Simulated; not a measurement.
## Phonons of LiNb2 in the C11b ordering

Question: is the lattice of LiNb2 in the C11b ordering stable, and if so, what are its coupling constant and resistivity?

Program: an electronic-structure code. Level of theory: DFT LDA, scalar-relativistic, plane waves, PAW. Results are calculated unless marked as measured.

The structure was built from a prototype and need not be the compound's stable phase.

**1. Set-up**

Symmetry: I4/mmm, No. 139, tetragonal system. Conventional cell: a = 3.366 Å, b = 3.366 Å, c = 10.097 Å, α = 90.00°, β = 90.00°, γ = 90.00°. Li has 8 Nb at 2.91 Å nearest. Nearest to Nb lie 4 Nb at 2.91 Å and 4 Li at 2.91 Å. Farther neighbours are not listed.

**2. Rough relaxation**

Large forces or a large pressure at the start call for a first relaxation with loose thresholds.

Contents of input.yaml:

```yaml
crystal:
  lattice:
    - [3.36573, 0.0, 0.0]
    - [0.0, 3.36573, 0.0]
    - [1.68287, 1.68287, 5.0486]
  atoms:
    - { symbol: Li, position: [0.0, 0.0, 0.0] }
    - { symbol: Nb, position: [0.66666667, 0.66666667, 0.66666667] }
    - { symbol: Nb, position: [0.33333333, 0.33333333, 0.33333333] }
kpoints:
  mp_grid: { grid: [6, 6, 6] }
hamiltonian:
  xc: lda
scf:
  occupations: { method: gaussian, width: 0.1 }
output:
  forces: true
  stress: true
  eigenvalues: true
relax:
  adjacent_minimum: "off"
  f_tol: 0.05
  max_steps: 80
  cell: { stress_tol: 0.5 }
```

Launch:

```console
$ dft run input.yaml --threads 4 --pin off --max-ram 8192MiB --backend cpu --events-out ev --progress --plain --runs-dir out
```

Numbers of over 12 decimals in the logs are rounded to 6 here.

The program printed:

```text
The last accepted step is kept in <dir> (removed where the run ends without a failure and the disk answers)
Engine: dft, aarch64-unknown-linux-gnu
Pseudopotentials: kind: paw
Pseudopotential: Li, paw, valence charge 3, recommended cutoff 420 eV (normal), Li.paw
Pseudopotential: Nb, paw, valence charge 13, recommended cutoff 420 eV (normal), Nb.paw
Functional definition: SPW92
  exchange = slater_x
  correlation = pw_c
Crystal: 3 atoms, lattice volume = 57.191 Å³
Basis set: ecut = 420 eV, 1109 PW (Γ)
Bands: 19, of which v1, the nominal top of the filled ones, is band 15 counted from 1 (14 counted from 0)
Symmetry: 16 space group operations
Space group: I4/mmm (ITA 139), of the structure as read, at distance tolerance 3.9e-5 Å
k-points: 30 of 216
Non-local potential: Li, projectors of the file, l = 0: 3, l = 1: 2, l = 2: 1
Non-local potential: Nb, projectors of the file, l = 0: 3, l = 1: 2, l = 2: 2, l = 3: 1
PAW form: soft (Blöchl's): semilocal exchange-correlation on the pseudo side does not see the compensation charge
PAW frozen core: Nb, regenerated for the run's functional, and the local potential with it (the file was generated under x = pbe(κ = 0.804, μ = 0.219515), c = pbe(β = 0.066725))
PAW one-centre angular grid: Li, 110 points (default); XC on 64 Gauss nodes
PAW one-centre angular grid: Nb, 590 points (default); XC on 64 Gauss nodes
Initial density: superposition of atomic densities (neutral atoms: chi_scale 0, normalization atom), corrected by the library's trained network
Initial wavefunctions: pseudopotential atomic-orbital guess
Functional: x = slater, c = lda
SCF iter   1: F=—  HF=-9084.769109 eV  |F-HF|=—  |Δ(HF+E_count)|=         —  Δρ=8.32e-3  dr2=2.19e-2  ethr=1.77e-3  ⟨swp⟩=4.9  Hψ=2270  notcnv=0
preconditioner: auto → Kerker (q_TF=auto, 2.436 Å⁻¹)  [metal: Δε(μ)=0.029 eV  Ē_g=3.035 eV  σ=0.100 eV  W_gap=0.16  n_scr=10 (ndim 8)  ℏωp=16.3 eV  f_vac=0.000  D(μ)=3.07/eV (n_scr^D=32)]
SCF iter   2: F=—  HF=-9084.762530 eV  |F-HF|=—  |Δ(HF+E_count)|=   6.58e-3  Δρ=4.38e-3  dr2=6.45e-3  ethr=7.57e-5  ⟨swp⟩=2.2  Hψ=1070  notcnv=0
SCF iter   3: F=—  HF=-9084.760316 eV  |F-HF|=—  |Δ(HF+E_count)|=   2.21e-3  Δρ=6.73e-4  dr2=2.35e-4  ethr=2.23e-5  ⟨swp⟩=2.1  Hψ=943  notcnv=0
SCF iter   4: F=—  HF=-9084.760277 eV  |F-HF|=—  |Δ(HF+E_count)|=   3.95e-5  Δρ=1.11e-4  dr2=7.87e-6  ethr=8.10e-7  ⟨swp⟩=1.1  Hψ=585  notcnv=0
SCF iter   5: F=—  HF=-9084.760276 eV  |F-HF|=—  |Δ(HF+E_count)|=   6.63e-7  Δρ=2.61e-5  dr2=3.28e-7  ethr=2.72e-8  ⟨swp⟩=2.4  Hψ=774  notcnv=0
SCF iter   6: F=-9084.760276 eV  HF=-9084.760276 eV  |F-HF|=6.40e-9  |Δ(HF+E_count)|=   2.32e-8  Δρ=5.92e-6  dr2=2.29e-8  ethr=3.45e-10  ⟨swp⟩=5.0  Hψ=2114  notcnv=0
SCF 1 converged in 6 iterations: F = -9084.760276 eV  dr2 = 2.29e-8
  greatest PAW one-centre occupation: 1.000 electrons in one spin orbital (limit 2), on the Li atom at site 0 (counted from 0), in its partial waves of l = 0
relax step   1: F+E_penalty+E_count = -9084.76027637 eV  Δ(F+E_penalty+E_count) = +0.000e0 eV  max|allowed force component| = 1.564e0 eV/Å  Δτ_max = 0.0000 Å  P = -16.274 GPa  Ω = 57.191 Å³  (6 SCF iters, dr2 threshold 1.00e-7 eV, accepted)
Crystal: 3 atoms, lattice volume = 51.437 Å³
Basis set: ecut = 420 eV, 989 PW (Γ)
Initial density: handed on by an earlier stage of this run
Initial wavefunctions: those handed on with the density
iter 1 solved again at ethr=7.40e-4 eV; its pass at ethr=3.10e-3 eV (dr2=2.15e-1 eV) is discarded
SCF iter   1: F=—  HF=-9085.436181 eV  |F-HF|=—  |Δ(HF+E_count)|=         —  Δρ=1.86e-2  dr2=2.14e-1  ethr=7.40e-4  ⟨swp⟩=1.0  Hψ=3323  notcnv=0
preconditioner: auto → Kerker (q_TF=auto, 2.480 Å⁻¹)  [metal: Δε(μ)=0.066 eV  Ē_g=3.633 eV  σ=0.100 eV  W_gap=0.33  n_scr=10 (ndim 8)  ℏωp=17.2 eV  f_vac=0.000  D(μ)=2.34/eV (n_scr^D=24)]
SCF iter   2: F=—  HF=-9085.401887 eV  |F-HF|=—  |Δ(HF+E_count)|=   3.43e-2  Δρ=9.95e-3  dr2=7.60e-2  ethr=7.36e-4  ⟨swp⟩=1.1  Hψ=572  notcnv=0
SCF iter   3: F=—  HF=-9085.384135 eV  |F-HF|=—  |Δ(HF+E_count)|=   1.78e-2  Δρ=1.58e-3  dr2=1.64e-3  ethr=2.62e-4  ⟨swp⟩=2.1  Hψ=763  notcnv=0
SCF iter   4: F=—  HF=-9085.383765 eV  |F-HF|=—  |Δ(HF+E_count)|=   3.70e-4  Δρ=3.10e-4  dr2=9.28e-5  ethr=5.65e-6  ⟨swp⟩=2.5  Hψ=893  notcnv=0
SCF iter   5: F=—  HF=-9085.383747 eV  |F-HF|=—  |Δ(HF+E_count)|=   1.80e-5  Δρ=8.08e-5  dr2=3.90e-6  ethr=3.20e-7  ⟨swp⟩=2.0  Hψ=714  notcnv=0
SCF iter   6: F=-9085.383746 eV  HF=-9085.383746 eV  |F-HF|=8.00e-8  |Δ(HF+E_count)|=   6.85e-7  Δρ=1.71e-5  dr2=2.10e-7  ethr=1.03e-9  ⟨swp⟩=5.5  Hψ=2387  notcnv=0
SCF 2 converged in 6 iterations: F = -9085.383746 eV  dr2 = 2.10e-7
relax step   2: F+E_penalty+E_count = -9085.38374606 eV  Δ(F+E_penalty+E_count) = -6.235e-1 eV  max|allowed force component| = 1.156e-1 eV/Å  Δτ_max = 0.1199 Å  P = -3.467 GPa  Ω = 51.437 Å³  energy of the carried Pulay correction = +3.712e-4 eV  (6 SCF iters, dr2 threshold 3.00e-7 eV, accepted)
Crystal: 3 atoms, lattice volume = 49.721 Å³
Basis set: ecut = 420 eV, 979 PW (Γ)
iter 1 solved again at ethr=3.33e-5 eV; its pass at ethr=3.10e-3 eV (dr2=9.66e-3 eV) is discarded
SCF iter   1: F=—  HF=-9085.510935 eV  |F-HF|=—  |Δ(HF+E_count)|=         —  Δρ=4.21e-3  dr2=9.62e-3  ethr=3.33e-5  ⟨swp⟩=1.9  Hψ=3695  notcnv=0
preconditioner: auto → Kerker (q_TF=auto, 2.494 Å⁻¹)  [metal: Δε(μ)=0.020 eV  Ē_g=3.747 eV  σ=0.100 eV  W_gap=0.11  n_scr=10 (ndim 8)  ℏωp=17.5 eV  f_vac=0.000  D(μ)=2.70/eV (n_scr^D=32)]
SCF iter   2: F=—  HF=-9085.509485 eV  |F-HF|=—  |Δ(HF+E_count)|=   1.45e-3  Δρ=2.49e-3  dr2=3.34e-3  ethr=3.32e-5  ⟨swp⟩=1.0  Hψ=570  notcnv=0
SCF iter   3: F=—  HF=-9085.508754 eV  |F-HF|=—  |Δ(HF+E_count)|=   7.31e-4  Δρ=1.87e-4  dr2=1.33e-5  ethr=1.15e-5  ⟨swp⟩=2.0  Hψ=725  notcnv=0
SCF iter   4: F=—  HF=-9085.508752 eV  |F-HF|=—  |Δ(HF+E_count)|=   1.69e-6  Δρ=4.70e-5  dr2=1.07e-6  ethr=4.60e-8  ⟨swp⟩=2.5  Hψ=949  notcnv=0
iter 5 did not close the SCF: its close was put off for the readings that it lacked (scf_convergence_deferred on its scf_iter line)
SCF iter   5: F=-9085.508752 eV  HF=-9085.508752 eV  |F-HF|=3.71e-8  |Δ(HF+E_count)|=   1.52e-7  Δρ=1.10e-5  dr2=8.65e-8  ethr=3.70e-9  ⟨swp⟩=2.0  Hψ=651  notcnv=0
SCF iter   6: F=-9085.508752 eV  HF=-9085.508752 eV  |F-HF|=1.50e-9  |Δ(HF+E_count)|=   2.73e-8  Δρ=2.76e-6  dr2=3.96e-9  ethr=2.98e-10  ⟨swp⟩=2.3  Hψ=2006  notcnv=0
SCF 3 converged in 6 iterations: F = -9085.508752 eV  dr2 = 3.96e-9
relax step   3: F+E_penalty+E_count = -9085.50875219 eV  Δ(F+E_penalty+E_count) = -1.250e-1 eV  max|allowed force component| = 3.169e-1 eV/Å  Δτ_max = 0.0031 Å  P = -1.761 GPa  Ω = 49.721 Å³  energy of the carried Pulay correction = +4.897e-4 eV  (6 SCF iters, dr2 threshold 3.00e-7 eV, accepted)
[...]
relax step   4: F+E_penalty+E_count = -9085.61327279 eV  Δ(F+E_penalty+E_count) = -1.045e-1 eV  max|allowed force component| = 3.535e-1 eV/Å  Δτ_max = 0.0707 Å  P = +0.261 GPa  Ω = 47.154 Å³  energy of the carried Pulay correction = +6.743e-4 eV  (6 SCF iters, dr2 threshold 3.00e-7 eV, accepted)
[...]
relax step   5: F+E_penalty+E_count = -9085.62026688 eV  Δ(F+E_penalty+E_count) = -6.994e-3 eV  max|allowed force component| = 1.819e-1 eV/Å  Δτ_max = 0.1021 Å  P = +2.821 GPa  Ω = 44.892 Å³  energy of the carried Pulay correction = +8.446e-4 eV  (6 SCF iters, dr2 threshold 3.00e-7 eV, accepted)
[...]
relax step   6: F+E_penalty+E_count = -9085.63072484 eV  Δ(F+E_penalty+E_count) = -1.046e-2 eV  max|allowed force component| = 2.195e-2 eV/Å  Δτ_max = 0.0074 Å  P = +0.037 GPa  Ω = 45.917 Å³  energy of the carried Pulay correction = +7.665e-4 eV  (6 SCF iters, dr2 threshold 3.00e-7 eV, accepted)
Initial wavefunctions: pseudopotential atomic-orbital guess (no wavefunctions were taken with the density)
iter 1 solved again at ethr=4.44e-8 eV; its pass at ethr=3.10e-3 eV (dr2=1.29e-5 eV) is discarded
SCF iter   1: F=—  HF=-9085.630321 eV  |F-HF|=—  |Δ(HF+E_count)|=         —  Δρ=9.28e-5  dr2=3.26e-7  ethr=4.44e-8  ⟨swp⟩=3.0  Hψ=3858  notcnv=0
preconditioner: auto → Kerker (q_TF=auto, 2.527 Å⁻¹)  [metal: Δε(μ)=0.036 eV  Ē_g=3.848 eV  σ=0.100 eV  W_gap=0.20  n_scr=10 (ndim 8)  ℏωp=18.2 eV  f_vac=0.000  D(μ)=2.48/eV (n_scr^D=32)]
SCF iter   2: F=—  HF=-9085.630321 eV  |F-HF|=—  |Δ(HF+E_count)|=   4.48e-7  Δρ=4.85e-5  dr2=9.38e-8  ethr=1.12e-9  ⟨swp⟩=2.0  Hψ=600  notcnv=0
iter 3 did not close the SCF: its close was put off for the readings that it lacked (scf_convergence_deferred on its scf_iter line)
SCF iter   3: F=-9085.630322 eV  HF=-9085.630322 eV  |F-HF|=4.22e-10  |Δ(HF+E_count)|=   1.12e-7  Δρ=2.65e-6  dr2=1.36e-9  ethr=3.23e-10  ⟨swp⟩=2.0  Hψ=600  notcnv=0
iter 4 did not close the SCF: its close was put off for the readings that it lacked (scf_convergence_deferred on its scf_iter line)
SCF iter   4: F=-9085.630322 eV  HF=-9085.630322 eV  |F-HF|=2.91e-11  |Δ(HF+E_count)|=  4.06e-10  Δρ=4.90e-7  dr2=9.16e-11  ethr=4.71e-12  ⟨swp⟩=2.0  Hψ=904  notcnv=0
iter 5 did not close the SCF: its close was put off for the readings that it lacked (scf_convergence_deferred on its scf_iter line)
SCF iter   5: F=-9085.630322 eV  HF=-9085.630322 eV  |F-HF|=3.64e-12  |Δ(HF+E_count)|=  1.09e-11  Δρ=1.11e-7  dr2=5.61e-12  ethr=1.00e-12  ⟨swp⟩=1.0  Hψ=570  notcnv=0
SCF iter   6: F=-9085.630322 eV  HF=-9085.630322 eV  |F-HF|=1.82e-12  |Δ(HF+E_count)|=  5.46e-12  Δρ=2.45e-8  dr2=2.02e-13  ethr=1.00e-12  ⟨swp⟩=1.0  Hψ=1260  notcnv=0
SCF 7 converged in 6 iterations: F = -9085.630322 eV  dr2 = 2.02e-13
relax step   7: F+E_penalty+E_count = -9085.63032157 eV  Δ(F+E_penalty+E_count) = +4.033e-4 eV  max|allowed force component| = 2.178e-2 eV/Å  Δτ_max = 0.0000 Å  P = +0.032 GPa  Ω = 45.917 Å³  stress off target by 4.08e-1 GPa  SCF on the basis re-selected at this cell (its energy is not comparable with the rows above)  (6 SCF iters)
basis re-selected at this cell: Δ(F+E_penalty+E_count) = +4.033e-4 eV, ΔP = -0.005 GPa vs the last step (what re-selecting the basis moved, of the pressure what is left beyond the Pulay correction that the steps carried, after the strain that the cell walked since its last selection, with what the two solves' SCF thresholds leave and, on support functions, any second-order correction that the steps lacked; it is no measure of the basis error at this ecutwfc). The dense FFT grid was sized anew with the basis: this SCF ran on 24×24×32 points, the steps before it on 24×24×40, so part of this shift can come from that change (see relax.cell in the input reference). [rest of the remark cut]
SCF converged after 6 iterations
Free energy (F): -9085.630322 eV
Harris-Foulkes:  -9085.630322 eV  (|F-HF|=1.82e-12)
Internal energy: -9085.617918 eV  (E = F + TS)
E sigma→0 (E₀):  -9085.624120 eV
Entropy (-TS):   -0.012404 eV (-4.135 meV/atom)
Fermi energy:    14.419248 eV
--- Per-component energies (eV) ---
  E_band       = -265.264841
  E_kinetic    = 816.648616
  E_local      = -1724.831691  (includes V_loc(G=0)·N_el)
  E_nonlocal   = 219.063209
  E_hartree    = 549.325681
  E_xc         = -360.104216
  E_vxc        = -439.939208  (∫ρ·V_xc dr)
  E_paw        = -5949.762013  (= ΣΔE_a)
  E_vpaw       = -234.857163  (= ΣTr[D̂ρ^β])
  E_aug_tail   = 0.000027  (compensation charges beyond the density's cutoff)
  E_ewald      = -2636.808920
  E_core_change = 0.851389  (= ΣΔE_core)
  E_smearing   = -0.012404  (= −TS)
  E_closure    = 0.000000  (closes the sum)
  Σ components = -9085.630322   (vs F -9085.630322, Δ=0.00e0)
--- Forces (eV/Å), atoms counted from 1 ---
  atom   1  Li     0.00000000     0.00000000     0.00000000
  atom   2  Nb    -0.00000001    -0.00000001    -0.02177883
  atom   3  Nb     0.00000001     0.00000001     0.02177883
  max |Σ_I F_I| component: 0.00e0 eV/Å
--- Stress (GPa, compression-positive) ---
        0.252472      -0.000000      -0.000000
       -0.000000       0.252472      -0.000000
       -0.000000      -0.000000      -0.408185
  P = ⅓ Tr σ = 0.0323 GPa (0.323 kbar)
--- Band table (eV; the first three rows and the last of 30) ---
  k-point 0: bands = [... 11 lower, 12.1743, 14.7318, 15.0491, 15.1958, 15.3463, 15.3463, 16.0133, 16.0133]
  k-point 1: bands = [... 11 lower, 11.9334, 14.5844, 14.8926, 14.8926, 15.2563, 15.3891, 16.6729, 16.6729]
  k-point 2: bands = [... 11 lower, 11.5343, 13.8438, 14.4510, 14.4510, 15.3886, 16.0509, 17.7114, 17.7114]
  k-point 29: bands = [... 11 lower, 12.3779, 12.5350, 14.3834, 15.1237, 15.5995, 18.2492, 18.4287, 18.5011]
--- Relaxed structure (6 steps of the walk, 6 accepted, 1 SCFs on fresh bases) ---
  F+E_penalty+E_count = -9085.63032157 eV   max|allowed force component| = 2.178e-2 eV/Å   (the final SCF, on the basis selected at the relaxed cell)
  cell:  # Å, volume = 45.9167 Å³
    - [3.320985, -4.07168246877635e-13, -1.6445078942505023e-6]
    - [-4.0716824678548225e-13, 3.320985, -1.6445078942419259e-6]
    - [1.660495, 1.660495, 4.163289]
  atoms:
    - { symbol: Li, position: [0, 0, 0] }
    - { symbol: Nb, position: [0.661849, 0.661849, 0.676302] }
    - { symbol: Nb, position: [0.338151, 0.338151, 0.323698] }
```

Elapsed: 3.6 s, on 4 threads of Arm Neoverse V2, shared host; peak memory 0.34 GiB.

Relaxation path:

| step | energy less that of the first step (eV) | largest force component (eV/Å) | pressure (GPa) | volume (Å³) |
| --- | --- | --- | --- | --- |
| 1 | 0.0000 | 1.5636 | -16.27 | 57.19 |
| 2 | -0.6235 | 0.1156 | -3.47 | 51.44 |
| 3 | -0.7485 | 0.3169 | -1.76 | 49.72 |
| 4 | -0.8530 | 0.3535 | 0.26 | 47.15 |
| 5 | -0.8600 | 0.1819 | 2.82 | 44.89 |
| 6 | -0.8704 | 0.0219 | 0.04 | 45.92 |
| 7* | -0.8700 | 0.0218 | 0.03 | 45.92 |

Relaxation steps marked * repeat the geometry before them on a plane-wave basis chosen anew for their cell, so energy and pressure can jump there.

The run keeps the 16 symmetry operations that it works with, so distortions that break them were not tested.

| cell as run | before | after | change |
| --- | --- | --- | --- |
| a (Å) | 3.366 | 3.321 | -1.3 % |
| b (Å) | 3.366 | 3.321 | -1.3 % |
| c (Å) | 5.581 | 4.780 | -14.4 % |
| α (°) | 72.45 | 69.67 | -3.8 % |
| β (°) | 72.45 | 69.67 | -3.8 % |
| volume (Å³/atom) | 19.06 | 15.31 | -19.7 % |

The atoms that moved most (Å, as changes of fractional coordinates times the final cell):

| atom | dx | dy | dz | length |
| --- | --- | --- | --- | --- |
| Nb3 | 0.000 | 0.000 | -0.040 | 0.040 |
| Nb2 | 0.000 | 0.000 | 0.040 | 0.040 |

Final coordinates:

```
Li Nb
1.0
     3.32099    0.00000    0.00000
     0.00000    3.32099    0.00000
     1.66049    1.66049    4.16329
Li Nb
1 2
Direct
  0.00000 0.00000 0.00000
  0.66185 0.66185 0.67630
  0.33815 0.33815 0.32370
```

Numbers from this step:

```yaml
pressure: 0.03225 GPa
volume_per_atom: 15.31 Å³
metallic_on_mesh: yes
gap_on_the_k_mesh: 0 eV
```

The largest force is now 0.022 eV/Å and the largest stress component 0.41 GPa.

(Continued in part 2 of 3.)

[Logs are printed without paths, hosts, clocks, repeated set-up lines and the standing remarks that a program may print on its own settings, such as how far it seeks lower states.]

[Hosts, paths, dates, database ids (printed as entryN), source tags and the programs' standing remarks are cut or masked in the printed files.]
